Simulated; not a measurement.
# 2H-MoSe2 monolayer in a perpendicular field, part 2 of 4

Wanted: the out-of-plane response of the 2H-MoSe2 monolayer. A positive field points along +c.

Plane-wave DFT, r2SCAN-D4, built-in PAW (set soft_1); PAW set soft_1 (the session's first sound run).

So far. Step 2 (Relaxation): The lattice constant a goes from 3.320 to 3.307 Å.

**3. Atoms held, field 0**

A sawtooth potential applies the field, turning back in the middle of the vacuum. With the dipole correction the typed value is the field outside the slab. The induced dipole is small, so the SCF threshold is tight.

The cell differs from the one that the last finished run ended in (c 38.031 → 21.310 Å).

Contents of input.yaml:

```yaml
crystal:
  lattice:
    - [3.307014384, 0.0, 0.0]
    - [-1.653507192, 2.8639584672, 0.0]
    - [0.0, 0.0, 21.3099348791]
  atoms:
    - { symbol: Se, position: [0.3333333333, 0.6666666667, 0.4223382216] }
    - { symbol: Mo, position: [0.0, 0.0, 0.5] }
    - { symbol: Se, position: [0.3333333333, 0.6666666667, 0.5776617784] }
kpoints:
  mp_grid: { grid: [18, 18, 1] }
  band_path:
    path: [[0, 0, 0], [0.5, 0, 0], [0.33333333, 0.33333333, 0], [0, 0, 0]]
    npoints: 16
hamiltonian:
  xc: r2scan
  dispersion: d4
  pseudopotentials: { kind: paw, paw: { folder: soft_1 } }
scf:
  occupations: { method: fermi_dirac, width: 0.05 }
  convergence: { dr2_threshold: 1.0e-10 }
efield:
  axis: 3
  dipole_correction: true
  ramp_position: 0.97
  ramp_width: 0.06
  amplitude: 0
output:
  dos: { projected: true, e_range: [-6, 5] }
  bader: true
  write_potential: true
  write_density: true
  volumetric_format: npy
  elf: true
```

Run with:

```sh
$ dft run input.yaml --threads 4 --pin off --max-ram 6144MiB --backend cpu --events-out ev --progress --plain --runs-dir out
```

Numbers of over 12 decimals in the logs are rounded to 6 here.

What it wrote:

```text
[...]
Crystal: 3 atoms, lattice volume = 201.830 Å³
Basis set: ecut = 500 eV, 5057 PW (Γ), exchange–correlation on 100×100×640 points (64 copies of the dense FFT grid, shifted against one another)
Bands: 28, of which v1, the nominal top of the filled ones, is band 23 counted from 1 (22 counted from 0)
Symmetry: 6 space group operations
k-points: 37 of 324 (time reversal used)
[...]
SCF iter   1: F=—  HF=-15927.432115 eV  |F-HF|=—  |Δ(HF+E_count)|=         —  Δρ=4.13e-2  dr2=5.46e0  dr2_τ=2.19e-1  ethr=3.10e-3  p=0.000 e·Å  D=5.18e-14 V/Å  ΔV_dip=-0.00 eV  dr2_dipole=5.11e-10  V_vac-E_F(+/−)=5.02/5.02 eV  ⟨swp⟩=9.8  Hψ=5260  notcnv=0
efield: sawtooth ramp at fractional position 0.9700 (set: `efield.ramp_position`, or a place that a band, a saddle search or an elastic batch's reference lends), width 0.0600; the density the first Hamiltonian is built on has a dipole p = 0.000 e·Å; the dipole correction subtracts the counter field D = 5.18e-14 V/Å, which shifts the + side's vacuum level by -0.00 eV against the − side's; the planar-averaged density in the ramp window peaks in size at 4.0e-6 e/Å³
[...]
SCF iter   2: F=—  HF=-15929.172590 eV  |F-HF|=—  |Δ(HF+E_count)|=    1.74e0  Δρ=6.07e-2  dr2=2.33e1  dr2_τ=1.48e0  ethr=3.10e-3  p=0.000 e·Å  D=1.51e-5 V/Å  ΔV_dip=-0.00 eV  dr2_dipole=1.79e-8  V_vac-E_F(+/−)=7.54/7.54 eV  ⟨swp⟩=4.4  Hψ=2962  notcnv=0  defer=11  recentre
[...]
SCF iter  13: F=-15926.436153 eV  HF=-15926.436153 eV  |F-HF|=5.09e-11  |Δ(HF+E_count)|=  1.98e-10  Δρ=1.17e-7  dr2=8.15e-11  dr2_τ=2.21e-12  ethr=1.00e-12  p=0.000 e·Å  D=1.22e-7 V/Å  ΔV_dip=-0.00 eV  dr2_dipole=7.46e-12  V_vac-E_F(+/−)=4.77/4.77 eV  ⟨swp⟩=6.1  Hψ=3624  notcnv=0
SCF 1 converged in 13 iterations: F = -15926.436153 eV  dr2 = 8.15e-11
[...]
NSCF: frozen V_eff on 49 k-points
efield: sawtooth ramp at fractional position 0.9700 (kept from the solve that this one continues, or follows in the run), width 0.0600; the density the first Hamiltonian is built on has a dipole p = 0.000 e·Å; the dipole correction subtracts the counter field D = 1.22e-7 V/Å, which shifts the + side's vacuum level by -0.00 eV against the − side's; the planar-averaged density in the ramp window peaks in size at 4.2e-6 e/Å³
[...]
SCF converged after 13 iterations
Free energy (F): -15926.436153 eV
[...]
Internal energy: -15926.436153 eV  (E = F + TS)
E sigma→0 (E₀):  -15926.436153 eV
Fermi energy:    0.353141 eV
Dipole field:    D = -0.000004 V/Å  (p = -0.000004 e·Å, saw-weighted, corrected)
Work function:   Φ+ = 4.7701 eV   Φ− = 4.7701 eV
Levels:          The Fermi level and band energies are counted from a zero that moves with the ramp; work functions are not
[...]
--- Band table (eV; the first three rows and the last of 37) ---
  k-point 0: bands = [... 19 lower, -2.3454, -1.7070, -1.7070, -0.6462, 2.5922, 2.5922, 2.8427, 2.8427, ... 1 higher]
  k-point 1: bands = [... 19 lower, -2.5209, -1.7814, -1.5979, -0.6609, 2.4717, 2.6493, 2.6631, 2.7741, ... 1 higher]
  k-point 2: bands = [... 19 lower, -2.5711, -1.9811, -1.4789, -0.7213, 2.2367, 2.2419, 2.5898, 2.8490, ... 1 higher]
  k-point 36: bands = [... 19 lower, -4.0192, -3.4971, -2.6756, -0.4304, 1.1267, 2.4089, 2.8618, 4.2731, ... 1 higher]
--- Bader charges: 3 sites ---
  site symbol  charge [e]  shift [e]
     0     Se     -0.5349     0.0011
     1     Mo      1.0697     0.0022
     2     Se     -0.5349     0.0011
  estimated error of the sums over rays = 4.3e-4 e
```

Wall time 23 s (4 threads of Arm Neoverse V2, shared host); peak memory 0.96 GiB.

Numbers from this step:

| Property | Result |
| --- | --- |
| dipole along the normal | -3.94e-6 e·Å |
| gap along the path | 1.557 eV |
| smallest direct gap along the path | 1.557 eV |
| ionisation energy, upper face | 5.554 eV |
| electron affinity, upper face | 3.997 eV |
| gap, the smaller of path and mesh | 1.557 eV |

Running mean over a fixed 2.5 Å (it still follows the layers) of the planar mean; the ramp of the sawtooth is left out. Table of electron's electrostatic potential energy less the Fermi level by z:

| z (Å) | electron's electrostatic potential energy less the Fermi level (eV) |
| --- | --- |
| 3.0 | 4.77 |
| 3.5 | 4.77 |
| 4.0 | 4.77 |
| 4.5 | 4.77 |
| 5.0 | 4.77 |
| 5.5 | 4.76 |
| 6.0 | 4.73 |
| 6.5 | 4.60 |
| 7.0 | 3.98 |
| 7.5 | 2.47 |
| 8.0 | 0.811 |
| 8.5 | -1.15 |
| 9.0 | -3.76 |
| 9.5 | -7.27 |
| 10.0 | -9.38 |
| 10.5 | -9.97 |
| 11.0 | -9.83 |
| 11.5 | -8.82 |
| 12.0 | -5.97 |
| 12.5 | -2.60 |
| 13.0 | -0.379 |
| 13.5 | 1.46 |
| 14.0 | 3.09 |
| 14.5 | 4.33 |
| 15.0 | 4.68 |
| 15.5 | 4.75 |
| 16.0 | 4.77 |
| 16.5 | 4.77 |
| 17.0 | 4.77 |
| 17.5 | 4.77 |
| 18.0 | 4.77 |

The density of states has structure finer than the step of the table below, so its rows give means over 0.2 eV, whole bins alone (the curve runs from -6 to 2.77 eV). Peaks (eV: height): -5.70: 5.99, -4.79: 10.6, -3.93: 6.22, -2.55: 6.00, 1.25: 24.6, 1.55: 7.46, 2.11: 5.93.

The density of states by energy, zero at the Fermi level of the run, which the smearing sets inside the gap; means over each step:

| energy (eV) | density of states (states/eV a cell) |
| --- | --- |
| -5.8 | 4.15 |
| -5.6 | 2.83 |
| -5.4 | 0.941 |
| -5.2 | 0.731 |
| -5.0 | 0.697 |
| -4.8 | 4.29 |
| -4.6 | 4.58 |
| -4.4 | 1.17 |
| -4.2 | 1.28 |
| -4.0 | 4.06 |
| -3.8 | 3.86 |
| -3.6 | 2.15 |
| -3.4 | 1.64 |
| -3.2 | 1.54 |
| -3.0 | 2.00 |
| -2.8 | 3.50 |
| -2.6 | 4.52 |
| -2.4 | 2.79 |
| -2.2 | 2.25 |
| -2.0 | 2.07 |
| -1.8 | 2.54 |
| -1.6 | 2.75 |
| -1.4 | 2.88 |
| -1.2 | 2.43 |
| -1.0 | 1.61 |
| -0.8 | 0.289 |
| -0.6 | 0 |
| -0.4 | 0 |
| -0.2 | 0 |
| 0.0 | 0 |
| 0.2 | 0 |
| 0.4 | 0 |
| 0.6 | 0 |
| 0.8 | 0.248 |
| 1.0 | 1.38 |
| 1.2 | 7.86 |
| 1.4 | 1.60 |
| 1.6 | 5.15 |
| 1.8 | 3.97 |
| 2.0 | 3.12 |
| 2.2 | 3.41 |
| 2.4 | 2.19 |
| 2.6 | 1.34 |

Projected DOS per atom over height of the atomic layer and energy from the Fermi level. Layers: Se Mo Se from below.

Ten even steps from '_' (0.00 states/eV) to '@' (2.84 states/eV), each cell a mean:
```
..::..
::++::
::%%::
::@@::
..++..
______
______
______
______
__--__
..##..
::::::
::::::
======
::--::
..::..
--==--
::::::
======
......
......
======
```
Columns: height of the atomic layer (Å) from 9 to 12.3; rows upwards: energy from the Fermi level (eV) from -5.96 to 2.77.

Electronic bands along the path, in eV, zero at the Fermi level of the run, which the smearing sets inside the gap:

| point | band 20 | band 21 | band 22 | band 23 | band 24 | band 25 | band 26 | band 27 |
| --- | --- | --- | --- | --- | --- | --- | --- | --- |
| Γ | -2.70 | -2.06 | -2.06 | -1.00 | 2.24 | 2.24 | 2.49 | 2.49 |
| halfway | -3.04 | -2.34 | -2.19 | -1.57 | 1.25 | 1.61 | 2.02 | 3.09 |
| M | -3.74 | -2.78 | -1.58 | -1.50 | 1.23 | 1.68 | 3.09 | 3.50 |
| halfway | -3.92 | -3.18 | -2.79 | -1.06 | 1.16 | 1.98 | 2.55 | 3.53 |
| K | -4.37 | -3.85 | -3.03 | -0.78 | 0.77 | 2.06 | 2.51 | 3.92 |
| halfway | -3.86 | -2.63 | -1.87 | -1.55 | 1.03 | 1.57 | 1.78 | 3.35 |
| Γ | -2.70 | -2.06 | -2.06 | -1.00 | 2.24 | 2.24 | 2.49 | 2.49 |

Electrostatic potential energy in the ca plane at fractional y = 0.667, with atoms of Se within 0.2 Å of it. With pseudopotentials it is smooth inside the atoms' cores, unlike the true potential.

Values in eV, 5 rows by 16 columns, each cell a mean:
```
  5   5   5   5   5   5   4   1  -9  -9   1   4   5   5   5   5
  5   5   5   5   5   5   1  -5  -5  -5  -5   1   5   5   5   5
  5   5   5   5   5   5  -8 -10  -5  -5 -10  -8   5   5   5   5
  5   5   5   5   5   5  -8  -3  -6  -6  -3  -8   5   5   5   5
  5   5   5   5   5   5  -2 -11  -4  -4 -11  -2   5   5   5   5
```
Columns run along c (16.0 Å, from fractional 0.09 to 0.84 of the cell; values clipped at the 3rd and 97th percentile), rows up along a (3.3 Å). Atoms in or near the plane, at fractional coordinates: Se at (0.42, 0.33), Se at (0.58, 0.33).

Valence density in the ca plane at fractional y = 0.667, with atoms of Se within 0.2 Å of it. It is the smooth field of the valence electrons, not physical close to the nuclei.

Ten steps, logarithmic in the rise over the least value, from '0' (0 e/Å³) to '9' (38 e/Å³), each cell a mean:
```
00000000000000000000011122111000000000000000
00000000000000000000001122100000000000000000
00000000000000000001111111111110000000000000
00000000000000000112221111122221000000000000
00000000000000000136642111125642100000000000
00000000000000000249962101138972100000000000
00000000000000000148852111137862100000000000
00000000000000000123422111123431000000000000
00000000000000000011111111111110000000000000
```
Columns run along c (16.0 Å, from fractional 0.09 to 0.84 of the cell), rows up along a (3.3 Å). Atoms in or near the plane, at fractional coordinates: Se at (0.42, 0.33), Se at (0.58, 0.33).

ELF in the ca plane at fractional y = 0.667, with atoms of Se within 0.2 Å of it. It is the smooth field of the valence electrons, not physical close to the nuclei.

Ten even steps from '0' (0.00) to '9' (0.90), each cell a mean:
```
00000000000000000123431232124332100000000000
00000000000000000012221233112210000000000000
00000000000000013456653222246665320000000000
00000000000000257888886312578888864100000000
00000000000002579996577423675589986310000000
00000000000013689983147523662169997420000000
00000000000003589984257523673379997410000000
00000000000001468998787422687789985200000000
00000000000000135777775222367777642000000000
```
Columns run along c (16.0 Å, from fractional 0.09 to 0.84 of the cell), rows up along a (3.3 Å). Atoms in or near the plane, at fractional coordinates: Se at (0.42, 0.33), Se at (0.58, 0.33).

The gap is 1.56 eV, with the valence edge 5.55 eV and the conduction edge 4.00 eV under the upper vacuum level.

**4. Atoms held, field 0.1 V/Å**

Changes to input.yaml since step 3:

```diff
@@ -24,8 +24,6 @@
   dipole_correction: true
-  ramp_position: 0.97
-  ramp_width: 0.06
-  amplitude: 0
+  ramp_position: 0.9484
+  ramp_width: 0.1032
+  amplitude: 0.1
 output:
-  dos: { projected: true, e_range: [-6, 5] }
-  bader: true
   write_potential: true
@@ -33,2 +31 @@
   volumetric_format: npy
-  elf: true
```

What it wrote:

```text
[...]
Crystal: 3 atoms, lattice volume = 201.830 Å³
Basis set: ecut = 500 eV, 5057 PW (Γ), exchange–correlation on 100×100×640 points (64 copies of the dense FFT grid, shifted against one another)
Bands: 28, of which v1, the nominal top of the filled ones, is band 23 counted from 1 (22 counted from 0)
Symmetry: 6 space group operations
k-points: 37 of 324 (time reversal used)
[...]
k-point 0: bands = [... 19 lower, -2.3460, -1.7075, -1.7075, -0.6466, 2.5916, 2.5916, 2.8425, 2.8425, ... 1 higher]
  k-point 1: bands = [... 19 lower, -2.5215, -1.7819, -1.5984, -0.6612, 2.4710, 2.6490, 2.6623, 2.7740, ... 1 higher]
  k-point 2: bands = [... 19 lower, -2.5715, -1.9815, -1.4795, -0.7216, 2.2299, 2.2475, 2.5892, 2.8487, ... 1 higher]
  k-point 36: bands = [... 19 lower, -4.0198, -3.4975, -2.6759, -0.4309, 1.1263, 2.4084, 2.8613, 4.2726, ... 1 higher]
[key lines of the parts left out:]
SCF converged after 15 iterations
Free energy (F): -15926.437589 eV
Fermi energy:    0.352683 eV
Dipole field:    D = 0.025747 V/Å  (p = 0.028717 e·Å, saw-weighted, corrected)
```

Wall time 21 s (4 threads); peak memory 0.95 GiB; 81 s of CPU time.

The dipole is 0.0287 e·Å, and the gap 1.557 eV.

**5. Single point, field -0.1 V/Å**

Changes to input.yaml since step 4:

```diff
@@ -26,3 +26,3 @@
   ramp_width: 0.1032
-  amplitude: 0.1
+  amplitude: -0.1
 output:
```

What it wrote:

```text
[...]
Crystal: 3 atoms, lattice volume = 201.830 Å³
Basis set: ecut = 500 eV, 5057 PW (Γ), exchange–correlation on 100×100×640 points (64 copies of the dense FFT grid, shifted against one another)
Bands: 28, of which v1, the nominal top of the filled ones, is band 23 counted from 1 (22 counted from 0)
Symmetry: 6 space group operations
k-points: 37 of 324 (time reversal used)
[...]
k-point 0: bands = [... 19 lower, -2.3460, -1.7075, -1.7075, -0.6465, 2.5916, 2.5916, 2.8425, 2.8425, ... 1 higher]
  k-point 1: bands = [... 19 lower, -2.5215, -1.7819, -1.5984, -0.6612, 2.4710, 2.6490, 2.6624, 2.7740, ... 1 higher]
  k-point 2: bands = [... 19 lower, -2.5715, -1.9815, -1.4795, -0.7216, 2.2299, 2.2475, 2.5892, 2.8487, ... 1 higher]
  k-point 36: bands = [... 19 lower, -4.0198, -3.4975, -2.6759, -0.4309, 1.1263, 2.4084, 2.8613, 4.2726, ... 1 higher]
[key lines of the parts left out:]
SCF converged after 16 iterations
Free energy (F): -15926.437589 eV
Fermi energy:    0.352688 eV
Dipole field:    D = -0.025744 V/Å  (p = -0.028714 e·Å, saw-weighted, corrected)
```

Wall time 20 s (4 threads); peak memory 0.97 GiB; 78 s of CPU time.

The dipole is -0.0287 e·Å, and the gap 1.557 eV.

**6. Single point, field 0.5 V/Å**

Changes to input.yaml since step 5:

```diff
@@ -24,5 +24,5 @@
   dipole_correction: true
-  ramp_position: 0.9484
-  ramp_width: 0.1032
-  amplitude: -0.1
+  ramp_position: 0.8717
+  ramp_width: 0.2565
+  amplitude: 0.5
 output:
```

What it wrote:

```text
[...]
Crystal: 3 atoms, lattice volume = 201.830 Å³
Basis set: ecut = 500 eV, 5057 PW (Γ), exchange–correlation on 100×100×640 points (64 copies of the dense FFT grid, shifted against one another)
Bands: 28, of which v1, the nominal top of the filled ones, is band 23 counted from 1 (22 counted from 0)
Symmetry: 6 space group operations
k-points: 37 of 324 (time reversal used)
[...]
k-point 0: bands = [... 19 lower, -2.3600, -1.7178, -1.7178, -0.6546, 2.5779, 2.5779, 2.8358, 2.8358, ... 1 higher]
  k-point 1: bands = [... 19 lower, -2.5339, -1.7923, -1.6106, -0.6688, 2.4536, 2.6423, 2.6448, 2.7712, ... 1 higher]
  k-point 2: bands = [... 19 lower, -2.5823, -1.9918, -1.4937, -0.7281, 2.1826, 2.2686, 2.5759, 2.8418, ... 1 higher]
  k-point 36: bands = [... 19 lower, -4.0325, -3.5065, -2.6835, -0.4414, 1.1159, 2.3976, 2.8502, 4.2619, ... 1 higher]
[key lines of the parts left out:]
SCF converged after 14 iterations
Free energy (F): -15926.472064 eV
Fermi energy:    0.342214 eV
Dipole field:    D = 0.128863 V/Å  (p = 0.143731 e·Å, saw-weighted, corrected)
```

Elapsed: 20 s, on 4 threads; peak memory 0.96 GiB.

The dipole is 0.144 e·Å, and the gap 1.557 eV.

**7. Single point, field -0.3 V/Å**

Changes to input.yaml since step 6:

```diff
@@ -24,6 +24,8 @@
   dipole_correction: true
-  ramp_position: 0.8717
-  ramp_width: 0.2565
-  amplitude: 0.5
+  ramp_position: 0.945
+  ramp_width: 0.11
+  amplitude: -0.3
 output:
+  dos: { projected: true, e_range: [-6, 5] }
+  bader: true
   write_potential: true
@@ -31 +33,2 @@
   volumetric_format: npy
+  elf: true
```

What it wrote:

```text
[...]
Crystal: 3 atoms, lattice volume = 201.830 Å³
Basis set: ecut = 500 eV, 5057 PW (Γ), exchange–correlation on 100×100×640 points (64 copies of the dense FFT grid, shifted against one another)
Bands: 28, of which v1, the nominal top of the filled ones, is band 23 counted from 1 (22 counted from 0)
Symmetry: 6 space group operations
k-points: 37 of 324 (time reversal used)
[...]
k-point 2: bands = [... 19 lower, -2.5752, -1.9850, -1.4844, -0.7238, 2.2088, 2.2599, 2.5846, 2.8463, ... 1 higher]
  k-point 36: bands = [... 19 lower, -4.0241, -3.5006, -2.6785, -0.4345, 1.1227, 2.4047, 2.8575, 4.2690, ... 1 higher]
--- Bader charges: 3 sites ---
  site symbol  charge [e]  shift [e]
     0     Se     -0.5195     0.0011
     1     Mo      1.0696     0.0022
     2     Se     -0.5501     0.0011
  estimated error of the sums over rays = 4.4e-4 e
[key lines of the parts left out:]
SCF converged after 14 iterations
Free energy (F): -15926.449076 eV
Fermi energy:    0.349101 eV
Dipole field:    D = -0.077262 V/Å  (p = -0.086177 e·Å, saw-weighted, corrected)
```

Run time: 24 s. Hardware: 4 threads; peak memory 0.96 GiB.

The dipole is -0.0862 e·Å, and the gap 1.557 eV.

**8. Response, atoms held**

This step: plane-wave DFT, r2SCAN-D4, built-in PAW (set soft_1); response to a field along the normal, atoms held; PAW set soft_1.

The dipoles give the slope, and the difference of two potentials shows where the field is screened.

Numbers from this step:

```
equivalent conductor thickness p/(ε₀AE) : 5.486 Å
distance between the outer atoms        : 3.310 Å
```

Table of dipole of the cell by applied field:

| applied field (V/Å) | dipole of the cell (e·Å) |
| --- | --- |
| -0.300 | -0.0862 |
| -0.100 | -0.0287 |
| 0.000 | -3.9e-6 |
| 0.100 | 0.0287 |
| 0.500 | 0.144 |

Local field over the applied field, running mean. From the potentials at -0.1 and 0.1 V/Å; running mean over 2.5 Å. Table of local field over applied field by z:

| z (Å) | local field over applied field |
| --- | --- |
| 4.13 | 0.999 |
| 4.53 | 0.999 |
| 4.79 | 0.998 |
| 5.19 | 0.994 |
| 5.59 | 0.985 |
| 5.86 | 0.973 |
| 6.26 | 0.940 |
| 6.66 | 0.877 |
| 6.93 | 0.813 |
| 7.33 | 0.691 |
| 7.59 | 0.602 |
| 7.99 | 0.461 |
| 8.39 | 0.321 |
| 8.66 | 0.236 |
| 9.06 | 0.137 |
| 9.46 | 0.0804 |
| 9.72 | 0.0616 |
| 10.12 | 0.0447 |
| 10.52 | 0.0344 |
| 10.79 | 0.0344 |
| 11.19 | 0.0447 |
| 11.59 | 0.0616 |
| 11.85 | 0.0804 |
| 12.25 | 0.137 |
| 12.65 | 0.236 |
| 12.92 | 0.321 |
| 13.32 | 0.461 |
| 13.72 | 0.602 |
| 13.98 | 0.691 |
| 14.38 | 0.813 |
| 14.65 | 0.877 |
| 15.05 | 0.940 |
| 15.45 | 0.973 |
| 15.72 | 0.985 |
| 16.12 | 0.994 |
| 16.52 | 0.998 |
| 16.78 | 0.999 |
| 17.18 | 0.999 |

Electrons, planar mean, per unit field. The induced electron density by z:

| z (Å) | induced electron density (e/Å³ per V/Å) |
| --- | --- |
| 4.13 | 2.1e-6 |
| 4.53 | 5.5e-6 |
| 4.79 | 1.0e-5 |
| 5.19 | 2.6e-5 |
| 5.59 | 6.5e-5 |
| 5.86 | 1.2e-4 |
| 6.26 | 2.8e-4 |
| 6.66 | 6.5e-4 |
| 6.93 | 0.00109 |
| 7.33 | 0.00210 |
| 7.59 | 0.00292 |
| 7.99 | 0.00352 |
| 8.39 | 0.00201 |
| 8.66 | 0.00109 |
| 9.06 | 8.6e-4 |
| 9.46 | 6.7e-4 |
| 9.72 | -1.4e-4 |
| 10.12 | -5.7e-4 |
| 10.52 | -1.9e-4 |
| 10.79 | 1.9e-4 |
| 11.19 | 5.7e-4 |
| 11.59 | 1.4e-4 |
| 11.85 | -6.7e-4 |
| 12.25 | -8.6e-4 |
| 12.65 | -0.00109 |
| 12.92 | -0.00201 |
| 13.32 | -0.00352 |
| 13.72 | -0.00292 |
| 13.98 | -0.00210 |
| 14.38 | -0.00109 |
| 14.65 | -6.5e-4 |
| 15.05 | -2.8e-4 |
| 15.45 | -1.2e-4 |
| 15.72 | -6.5e-5 |
| 16.12 | -2.6e-5 |
| 16.52 | -1.0e-5 |
| 16.78 | -5.5e-6 |
| 17.18 | -2.1e-6 |

The smaller of the gaps on the path and on the k-mesh, counted as 0 under 0.03 eV. The gap stays at 1.56 eV for applied field from -0.3 to 0.5 V/Å.

By hand: between -0.1 and 0.1 V/Å the dipole changes by 0.05743 e·Å, a slope of 0.2872 e·Å²/V. A perfect conductor of thickness t has p = ε₀AEt, so t = 180.95 × 0.2872 / 9.471 = 5.49 Å (e/ε₀ = 180.95 V·Å, A in Å²).

The induced dipole is that of a conductor 5.49 Å thick.

[end of part 2 of 4]

[Logs are printed without paths, hosts, clocks, repeated set-up lines and the standing remarks that a program may print on its own settings, such as how far it seeks lower states.]

[Hosts, paths, dates, database ids (printed as entryN), source tags and the programs' standing remarks are cut or masked in the printed files.]

[Maps of the electrostatic potential energy from the program leave out the sawtooth potential of an applied field or a dipole correction, so their vacuum need not be flat; planar profiles and work functions include it.]
